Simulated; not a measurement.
# Ti2NO2 MXene monolayer in a perpendicular field

Aim: how the Ti2NO2 MXene monolayer screens a field along its normal, and what the field does to its bands. A positive field points along +c.

Main program and level: unnamed code; plane-wave DFT, PBE-D3(BJ), built-in PAW (set soft_1); PAW set soft_1.

### 1. The starting structure

The cell holds 5 atoms: 2 O, 2 Ti and 1 N. Its edges and angles: a = 3.029 Å, b = 3.029 Å, c = 40.416 Å, α = 90.0°, β = 90.0°, γ = 120.0°. Vacuum lies along c.

### 2. Relaxing the slab

The starting cell is a guess, so the in-plane lattice and the atoms are relaxed first, with the slab cut off from its images along the normal.

input.yaml

```yaml
crystal:
  lattice:
    - [3.02874, 0.0, 0.0]
    - [-1.51437, 2.6229657815, 0.0]
    - [0.0, 0.0, 40.4158413354]
  atoms:
    - { symbol: O, position: [0.3333333333, 0.6666666667, 0.4416585035] }
    - { symbol: Ti, position: [0.6666666667, 0.3333333333, 0.4704308986], spin: 1.0 }
    - { symbol: "N", position: [0.0, 0.0, 0.5] }
    - { symbol: Ti, position: [0.3333333333, 0.6666666667, 0.5295691014], spin: 1.0 }
    - { symbol: O, position: [0.6666666667, 0.3333333333, 0.5583414965] }
  periodic: [true, true, false]
magnetization:
  spin_polarized: true
kpoints:
  mp_grid: { grid: [12, 12, 1] }
hamiltonian:
  xc: pbe
  dispersion: d3bj
  pseudopotentials: { kind: paw, paw: { folder: soft_1 } }
scf:
  occupations: { method: fermi_dirac, width: 0.05 }
  convergence: { dr2_threshold: 1.0e-09 }
relax:
  f_tol: 0.004
  max_steps: 90
  cell: {}
output:
  write_potential: true
  write_density: true
  volumetric_format: npy
```

Command:

```console
> dft run input.yaml --threads 2 --pin off --max-ram 3072MiB --backend cpu --events-out ev --progress --plain --runs-dir out
```

Numbers of over 12 decimals in the logs are rounded to 6 here.

What it wrote:

```text
Warning: relax.cell: scf.convergence.dr2_threshold = 1e-9 eV is looser than the 2.3088717565e-10 eV advised for a relaxation that steers and ends on the stress (1e-10 eV for each atom of the cell: 5, times the square of relax.cell.stress_2d_tol = 0.05 N/m over 14.7 Å (the atoms' height at the walk's start and 5 Å past either face), 3.398e-2 GPa, over a crystal's default 0.05). What an SCF threshold leaves in a stress goes as its square root, and in the free energy as the threshold itself, and one threshold admits the most on a small cell: [figures from the program's tests cut] Set scf.convergence.dr2_threshold to 2.3088717565e-10 eV or tighter. [rest of the remark cut]
Engine: dft, aarch64-unknown-linux-gnu
Pseudopotentials: kind: paw
Pseudopotential: O, paw, valence charge 6, recommended cutoff 420 eV (normal), soft_1/O.paw
Pseudopotential: Ti, paw, valence charge 12, recommended cutoff 420 eV (normal), soft_1/Ti.paw
Pseudopotential: N, paw, valence charge 5, recommended cutoff 420 eV (normal), soft_1/N.paw
Functional definition: PBE
  parameter kappa = 0.804
  parameter beta = 0.066725
  exchange = pbe_x(kappa = kappa, mu = beta*pi^2/3)
  correlation = pbe_c(beta = beta)
Crystal: 5 atoms, lattice volume = 321.075 Å³
Basis set: ecut = 420 eV, 6207 PW (Γ), exchange–correlation on 48×48×576 points (8 copies of the dense FFT grid, shifted against one another)
Bands: 27, of which v1, the nominal top of the filled ones, is band 21 counted from 1 (20 counted from 0)
Symmetry: 12 space group operations
Space group: P-3m1 (ITA 164), of the structure as read, at distance tolerance 6.8e-5 Å
Magnetic group: BNS 164.85 (UNI 1315), of the structure as read, at distance tolerance 6.8e-5 Å
k-points: 19 of 144
Non-local potential: O, projectors of the file, l = 0: 2, l = 1: 2, l = 2: 1
Non-local potential: Ti, projectors of the file, l = 0: 3, l = 1: 2, l = 2: 3, l = 3: 1
Non-local potential: N, projectors of the file, l = 0: 2, l = 1: 2, l = 2: 1
PAW form: soft (Blöchl's): semilocal exchange-correlation on the pseudo side does not see the compensation charge
PAW one-centre angular grid: O, 110 points (default); XC on 64 Gauss nodes
PAW one-centre angular grid: Ti, 590 points (default); XC on 64 Gauss nodes
PAW one-centre angular grid: N, 110 points (default); XC on 64 Gauss nodes
Initial density: superposition of atomic densities (neutral atoms: chi_scale 0, normalization atom)
Starting moments: Σ|m| = 2 μB on 2 of 5 sites
Initial wavefunctions: pseudopotential atomic-orbital guess
Functional: x = pbe(κ = 0.804, μ = 0.219515), c = pbe(β = 0.066725)
SCF iter   1: F=—  HF=-6531.899547 eV  |F-HF|=—  |Δ(HF+E_count)|=         —  Δρ=4.85e-2 (↑4.85e-2 ↓3.76e-2)  dr2=2.64e1  dr2_m=4.95e-1  M=0.629 μB ∫|m|=0.807 μB  β_m=0.30  ethr=3.10e-3  ⟨swp⟩=13.8  Hψ=7330  notcnv=0
Mixer restart at iter 1: flushing history
preconditioner: auto → LDOS  [metal: Δε(μ)=0.014 eV  Ē_g=11.045 eV  σ=0.050 eV  W_gap=0.07  n_scr=24 (ndim 8)  ℏωp=10.4 eV  f_vac=0.800  D(μ)=1.65/eV (n_scr^D=12)]
spin=Collinear: LDOS preconditioning applied to the charge; magnetization (m = ρ↑ − ρ↓) channel mixes plain (no charge-response kernel on spin).
SCF iter   2: F=—  HF=-6526.898017 eV  |F-HF|=—  |Δ(HF+E_count)|=    5.00e0  Δρ=2.47e-2 (↑2.47e-2 ↓1.66e-2)  dr2=6.40e0  dr2_m=2.33e-1  M=0.576 μB ∫|m|=0.789 μB  β_m=0.42  ethr=3.10e-3  ⟨swp⟩=5.3  Hψ=3255  notcnv=0  defer=38
SCF iter   3: F=—  HF=-6525.461930 eV  |F-HF|=—  |Δ(HF+E_count)|=    1.44e0  Δρ=6.77e-3 (↑6.77e-3 ↓6.61e-3)  dr2=1.33e-1  dr2_m=5.00e-2  M=0.461 μB ∫|m|=0.658 μB  β_m=0.51  ethr=3.10e-3  ⟨swp⟩=5.0  Hψ=3064  notcnv=0  defer=38
SCF iter   4: F=—  HF=-6525.617343 eV  |F-HF|=—  |Δ(HF+E_count)|=         —  Δρ=6.08e-3 (↑6.08e-3 ↓4.55e-3)  dr2=4.07e-2  dr2_m=7.08e-2  M=0.150 μB ∫|m|=0.266 μB  β_m=0.51  ethr=3.25e-4  ⟨swp⟩=4.7  Hψ=2401  notcnv=0  defer=25
SCF iter   5: F=—  HF=-6525.610154 eV  |F-HF|=—  |Δ(HF+E_count)|=   7.19e-3  Δρ=2.81e-3 (↑2.81e-3 ↓2.49e-3)  dr2=4.72e-3  dr2_m=1.95e-2  M=0.102 μB ∫|m|=0.180 μB  β_m=0.75  ethr=9.93e-5  ⟨swp⟩=3.0  Hψ=1923  notcnv=0  defer=25
SCF iter   6: F=—  HF=-6525.612764 eV  |F-HF|=—  |Δ(HF+E_count)|=   2.61e-3  Δρ=9.40e-4 (↑3.27e-4 ↓9.40e-4)  dr2=3.45e-3  dr2_m=7.64e-4  M=0.030 μB ∫|m|=0.054 μB  β_m=0.74  ethr=1.15e-5  ⟨swp⟩=3.0  Hψ=2540  notcnv=0  defer=25
SCF iter   7: F=—  HF=-6525.612317 eV  |F-HF|=—  |Δ(HF+E_count)|=   4.47e-4  Δρ=1.86e-4 (↑1.86e-4 ↓1.73e-4)  dr2=8.38e-5  dr2_m=7.68e-5  M=0.010 μB ∫|m|=0.019 μB  β_m=0.86  ethr=8.41e-6  ⟨swp⟩=3.6  Hψ=2474  notcnv=0  defer=25
SCF iter   8: F=—  HF=-6525.612410 eV  |F-HF|=—  |Δ(HF+E_count)|=   9.33e-5  Δρ=3.82e-5 (↑3.66e-5 ↓3.82e-5)  dr2=4.80e-6  dr2_m=1.57e-6  M=0.001 μB ∫|m|=0.002 μB  β_m=0.83  ethr=2.04e-7  ⟨swp⟩=3.7  Hψ=2385  notcnv=0  defer=25
SCF iter   9: F=—  HF=-6525.612416 eV  |F-HF|=—  |Δ(HF+E_count)|=   5.91e-6  Δρ=1.06e-5 (↑1.06e-5 ↓8.68e-6)  dr2=9.63e-7  dr2_m=1.19e-7  M=0.000 μB ∫|m|=0.000 μB  β_m=0.84  ethr=1.17e-8  ⟨swp⟩=3.3  Hψ=2305  notcnv=0  defer=25
SCF iter  10: F=—  HF=-6525.612418 eV  |F-HF|=—  |Δ(HF+E_count)|=   1.28e-6  Δρ=4.17e-6 (↑4.17e-6 ↓3.03e-6)  dr2=5.36e-8  dr2_m=2.46e-8  M=0.000 μB ∫|m|=0.000 μB  β_m=0.81  ethr=2.35e-9  ⟨swp⟩=3.1  Hψ=2085  notcnv=0  defer=25
SCF iter  11: F=—  HF=-6525.612418 eV  |F-HF|=—  |Δ(HF+E_count)|=   2.71e-8  Δρ=1.96e-6 (↑6.47e-7 ↓1.96e-6)  dr2=8.30e-9  dr2_m=3.49e-9  M=0.000 μB ∫|m|=0.000 μB  β_m=0.79  ethr=1.31e-10  ⟨swp⟩=3.7  Hψ=2460  notcnv=0  defer=25
SCF iter  12: F=—  HF=-6525.612418 eV  |F-HF|=—  |Δ(HF+E_count)|=   1.72e-8  Δρ=6.18e-7 (↑6.18e-7 ↓3.67e-7)  dr2=5.29e-10  dr2_m=6.34e-10  M=0.000 μB ∫|m|=0.000 μB  β_m=0.89  ethr=2.02e-11  ⟨swp⟩=3.6  Hψ=2379  notcnv=0  defer=25
SCF iter  13: F=—  HF=-6525.612418 eV  |F-HF|=—  |Δ(HF+E_count)|=   1.49e-8  Δρ=1.76e-7 (↑1.76e-7 ↓1.38e-7)  dr2=1.34e-10  dr2_m=4.40e-11  M=0.000 μB ∫|m|=0.000 μB  β_m=0.84  ethr=1.29e-12  ⟨swp⟩=3.7  Hψ=2227  notcnv=0  defer=25
SCF iter  14: F=-6525.612418 eV  HF=-6525.612418 eV  |F-HF|=7.09e-11  |Δ(HF+E_count)|=  1.82e-11  Δρ=4.20e-8 (↑4.18e-8 ↓4.20e-8)  dr2=7.05e-12  dr2_m=3.22e-12  M=0.000 μB ∫|m|=0.000 μB  ethr=1.00e-12  ⟨swp⟩=8.1  Hψ=6920  notcnv=0
WARN: the starting moments were not kept: the SCF closed with an absolute magnetisation of 3.1e-6 μB, where they sum to 2 μB in size (2 sites). That is at most 0.1 of that sum. Measured as dr2_m measures the in/out step, that magnetisation stands 2.1e-12 eV from none, at or under the dr2_threshold of 1.0e-9 eV: it is no larger than a step whose dr2_m would equal this threshold. The system may hold no moment; this SCF [...]
[...]
relax step   4: F+E_penalty+E_count = -6526.47334022 eV  Δ(F+E_penalty+E_count) = -2.790e-3 eV  max|allowed force component| = 1.075e-2 eV/Å  Δτ_max = 0.0092 Å  P = -0.043 N/m  Ω = 310.586 Å³  energy of the carried Pulay correction = +4.754e-3 eV  fix = [c, alpha, beta]  reactions: c -0.000 N/m  (9 SCF iters, accepted)
[...]
relax step   5: F+E_penalty+E_count = -6526.47338113 eV  Δ(F+E_penalty+E_count) = -4.092e-5 eV  max|allowed force component| = 2.193e-3 eV/Å  Δτ_max = 0.0005 Å  P = -0.008 N/m  Ω = 310.513 Å³  energy of the carried Pulay correction = +4.787e-3 eV  fix = [c, alpha, beta]  reactions: c -0.000 N/m  (6 SCF iters, accepted)
[...]
relax step   6: F+E_penalty+E_count = -6526.46979642 eV  Δ(F+E_penalty+E_count) = +3.585e-3 eV  max|allowed force component| = 2.918e-3 eV/Å  Δτ_max = 0.0000 Å  P = -0.127 N/m  Ω = 310.513 Å³  fix = [c, alpha, beta]  reactions: c -0.000 N/m  stress off target by 1.27e-1 N/m on what of the cell is left free  SCF on the basis re-selected at this cell (its energy is not comparable with the rows above)  (6 SCF iters)
[...]
relax step   7: F+E_penalty+E_count = -6526.46991383 eV  Δ(F+E_penalty+E_count) = -1.174e-4 eV  max|allowed force component| = 1.177e-3 eV/Å  Δτ_max = 0.0007 Å  P = +0.002 N/m  Ω = 310.282 Å³  energy of the carried Pulay correction = +9.622e-5 eV  fix = [c, alpha, beta]  reactions: c +0.000 N/m  (7 SCF iters, accepted)
iter 1 solved again at ethr=4.47e-8 eV; its pass at ethr=3.10e-3 eV (dr2=1.83e-5 eV) is discarded
SCF iter   1: F=—  HF=-6526.469703 eV  |F-HF|=—  |Δ(HF+E_count)|=         —  Δρ=9.42e-7 (↑9.42e-7 ↓9.06e-7)  dr2=5.10e-9  dr2_m=1.94e-11  M=0.000 μB ∫|m|=0.000 μB  β_m=0.65  ethr=4.47e-8  ⟨swp⟩=7.3  Hψ=12846  notcnv=0
preconditioner: auto → LDOS  [metal: Δε(μ)=0.047 eV  Ē_g=9.427 eV  σ=0.050 eV  W_gap=0.23  n_scr=22 (ndim 8)  ℏωp=10.5 eV  f_vac=0.816  D(μ)=3.00/eV (n_scr^D=16)]
spin=Collinear: LDOS preconditioning applied to the charge; magnetization (m = ρ↑ − ρ↓) channel mixes plain (no charge-response kernel on spin).
SCF iter   2: F=—  HF=-6526.469828 eV  |F-HF|=—  |Δ(HF+E_count)|=   1.25e-4  Δρ=5.27e-7 (↑5.27e-7 ↓4.82e-7)  dr2=1.78e-9  dr2_m=1.16e-11  M=0.000 μB ∫|m|=0.000 μB  β_m=0.40  ethr=1.24e-11  ⟨swp⟩=5.7  Hψ=3926  notcnv=0
SCF iter   3: F=—  HF=-6526.469828 eV  |F-HF|=—  |Δ(HF+E_count)|=   1.93e-9  Δρ=3.42e-7 (↑3.42e-7 ↓3.00e-7)  dr2=5.09e-10  dr2_m=9.19e-12  M=0.000 μB ∫|m|=0.000 μB  β_m=0.70  ethr=4.33e-12  ⟨swp⟩=3.2  Hψ=1995  notcnv=0
SCF iter   4: F=-6526.469828 eV  HF=-6526.469828 eV  |F-HF|=4.94e-10  |Δ(HF+E_count)|=   6.73e-9  Δρ=7.78e-8 (↑7.37e-8 ↓7.78e-8)  dr2=4.00e-11  dr2_m=8.35e-13  M=0.000 μB ∫|m|=0.000 μB  ethr=1.24e-12  ⟨swp⟩=12.3  Hψ=8372  notcnv=0
the starting moments were not kept: the SCF closed with an absolute magnetisation of 4.8e-6 μB, where they sum to 2 μB in size (2 sites). That is at most 0.1 of that sum. Measured as dr2_m measures the in/out step, that magnetisation stands 4.8e-12 eV from none, at or under the dr2_threshold of 1.0e-9 eV: it is no larger than a step whose dr2_m would equal this threshold.
SCF 8 converged in 4 iterations: F = -6526.469828 eV  dr2 = 4.00e-11
relax step   8: F+E_penalty+E_count = -6526.46982827 eV  Δ(F+E_penalty+E_count) = +8.556e-5 eV  max|allowed force component| = 1.203e-3 eV/Å  Δτ_max = 0.0000 Å  P = +0.001 N/m  Ω = 310.282 Å³  fix = [c, alpha, beta]  reactions: c +0.000 N/m  stress off target by 1.15e-3 N/m on what of the cell is left free  SCF on the basis re-selected at this cell (its energy is not comparable with the rows above)  (4 SCF iters)
basis re-selected at this cell: Δ(F+E_penalty+E_count) = +8.556e-5 eV, ΔP = -0.001 N/m vs the last step (what re-selecting the basis moved, of the pressure what is left beyond the Pulay correction that the steps carried, after the strain that the cell walked since its last selection, with what the two solves' SCF thresholds leave and, on support functions, any second-order correction that the steps lacked; it is no m [...]
WARN: The output density's exchange-correlation potential varies sharply where the density is thin. Do not read a vacuum level from v_tot or v_xc, or from such a field of the output density. On a cell that repeats whose density bears no net charge and no dipole along the vacuum's axis use v_es (v_loc + v_h of the components); under efield.dipole_correction with no amplitude use v_es + v_field, which holds any externa [...]
SCF converged after 4 iterations
Magnetization: 0.0000 μB (20.5000 up, 20.5000 down)
Absolute magnetization: 0.0000 μB (∫|ρ↑−ρ↓|, with the PAW one-centre terms)
Spin contamination: 0.0000 ħ² per cell (⟨S²⟩ above its minimum at these occupations)
Per-site moments (μB) at R_I (Å): [(6.265774288450966e-8, 0.810311), (1.3318544171718865e-6, 0.810311), (-3.3359306471466945e-7, 0.879572), (1.3318544171651837e-6, 0.810311), (6.265774287818087e-8, 0.810311)]
Free energy (F): -6526.469828 eV
Harris-Foulkes:  -6526.469828 eV  (|F-HF|=4.94e-10)
Internal energy: -6526.444918 eV  (E = F + TS)
E sigma→0 (E₀):  -6526.457373 eV
Entropy (-TS):   -0.024910 eV (-4.982 meV/atom)
Fermi energy:    -5.772251 eV
--- Per-component energies (eV) ---
  E_band       = -1077.310170
  E_kinetic    = 1026.962394
  E_local      = -166090.459355  (includes V_loc(G=0)·N_el)
  E_nonlocal   = 256.723638
  E_hartree    = 82365.366715
  E_xc         = -437.513855
  E_vxc        = -552.477226  (∫ρ·V_xc dr)
  E_paw        = -2534.264367  (= ΣΔE_a)
  E_vpaw       = -448.795504  (= ΣTr[D̂ρ^β])
  E_aug_tail   = 0.002253  (compensation charges beyond the density's cutoff)
  E_ewald      = 78887.940954
  E_disp       = -1.203296  (pairwise vdW)
  E_smearing   = -0.024910  (= −TS)
  E_closure    = 0.000000  (closes the sum)
  Σ components = -6526.469828   (vs F -6526.469828, Δ=0.00e0)
--- Forces (eV/Å), atoms counted from 1 ---
  atom   1  O      0.00000000     0.00000000     0.00083856
  atom   2  Ti     0.00000000     0.00000000    -0.00120276
  atom   3  N      0.00000000    -0.00000000     0.00000000
  atom   4  Ti    -0.00000000    -0.00000000     0.00120276
  atom   5  O      0.00000000    -0.00000000    -0.00083856
  max |Σ_I F_I| component: 9.25e-18 eV/Å
--- 2D stress c σ (N/m, compression-positive) ---
        0.001149      -0.000000       0.000000
        0.000000       0.001149      -0.000000
        0.000000      -0.000000       0.000000
  P = ½ c Tr σ = 0.0011 N/m
--- Band table (eV; the first three rows and the last of 38) ---
  k-point 0 ↑: bands = [... 17 lower, -8.5717, -8.0452, -8.0452, -5.7426, -5.7426, -4.9899, -4.7979, -4.7979, ... 2 higher]
  k-point 1 ↑: bands = [... 17 lower, -8.5730, -8.3887, -8.2887, -5.6559, -5.4862, -5.1397, -4.7795, -4.5246, ... 2 higher]
  k-point 2 ↑: bands = [... 17 lower, -9.6093, -8.7493, -8.2931, -5.8117, -5.1001, -4.9038, -4.5767, -4.2428, ... 2 higher]
  k-point 18 ↓: bands = [... 17 lower, -10.1796, -9.5872, -9.5872, -5.1819, -4.7644, -4.7644, -3.9602, -3.8319, ... 2 higher]
  the weakly bound empty levels are not read free of the cell's end (no_gap_told)
--- Relaxed structure (6 steps of the walk, 6 accepted, 2 SCFs on fresh bases) ---
  F+E_penalty+E_count = -6526.46982827 eV   max|allowed force component| = 1.203e-3 eV/Å   (the final SCF, on the basis selected at the relaxed cell)
  cell:  # Å, volume = 310.2820 Å³
    - [2.977400, 0, 0]
    - [-1.488700, 2.578504, 0]
    - [0, 0, 40.4158413354]
  atoms:
    - { symbol: O, position: [0.333333, 0.666667, 0.445260] }
    - { symbol: Ti, position: [0.666667, 0.333333, 0.468784] }
    - { symbol: N, position: [0, 0, 0.5] }
    - { symbol: Ti, position: [0.333333, 0.666667, 0.531216] }
    - { symbol: O, position: [0.666667, 0.333333, 0.554740] }
```

The job ended after 2.1 min (2 threads of Arm Neoverse V1, shared host; peak memory 0.74 GiB).

Step by step:

```csv
step,energy less that of the first step (eV),largest force component (eV/Å),volume (Å³)
1,0.0000,3.7527,321.07
2,-0.8205,0.7034,315.18
3,-0.8581,0.2697,308.82
4,-0.8609,0.0108,310.59
5,-0.8610,0.0022,310.51
6*,-0.8574,0.0029,310.51
7,-0.8575,0.0012,310.28
8*,-0.8574,0.0012,310.28
```

Relaxation steps marked * repeat the geometry before them on a plane-wave basis chosen anew for their cell, so energy and pressure can jump there.

The run keeps the 12 symmetry operations that it works with, so distortions that break them were not tested.

```csv
cell as run,before,after,change
a (Å),3.029,2.977,-1.7 %
b (Å),3.029,2.977,-1.7 %
```

The atoms that moved most (Å, along periodic axes as changes of fractional coordinates times the final cell, across vacuum about the mean position):

```csv
atom,dx,dy,dz,length
O5,0.000,0.000,-0.146,0.146
O1,0.000,0.000,0.146,0.146
Ti2,0.000,0.000,-0.067,0.067
Ti4,0.000,0.000,0.067,0.067
```

Final coordinates:

```xyz
5
Lattice="2.9774 0.0000 0.0000 -1.4887 2.5785 0.0000 0.0000 0.0000 40.4158" Properties=species:S:1:pos:R:3
O     0.0000    1.7190   17.9956
Ti    1.4887    0.8595   18.9463
N     0.0000    0.0000   20.2079
Ti    0.0000    1.7190   21.4696
O     1.4887    0.8595   22.4203
```

Numbers from this step:

```yaml
energy_at_zero_smearing: -6526.4574 eV
```

The lattice constant a goes from 3.029 to 2.977 Å.

[end of part 1 of 2]

[Logs are printed without paths, hosts, clocks, repeated set-up lines and the standing remarks that a program may print on its own settings, such as how far it seeks lower states.]

[Hosts, paths, dates, database ids (printed as entryN), source tags and the programs' standing remarks are cut or masked in the printed files.]

[Maps of the electrostatic potential energy from the program leave out the sawtooth potential of an applied field or a dipole correction, so their vacuum need not be flat; planar profiles and work functions include it.]
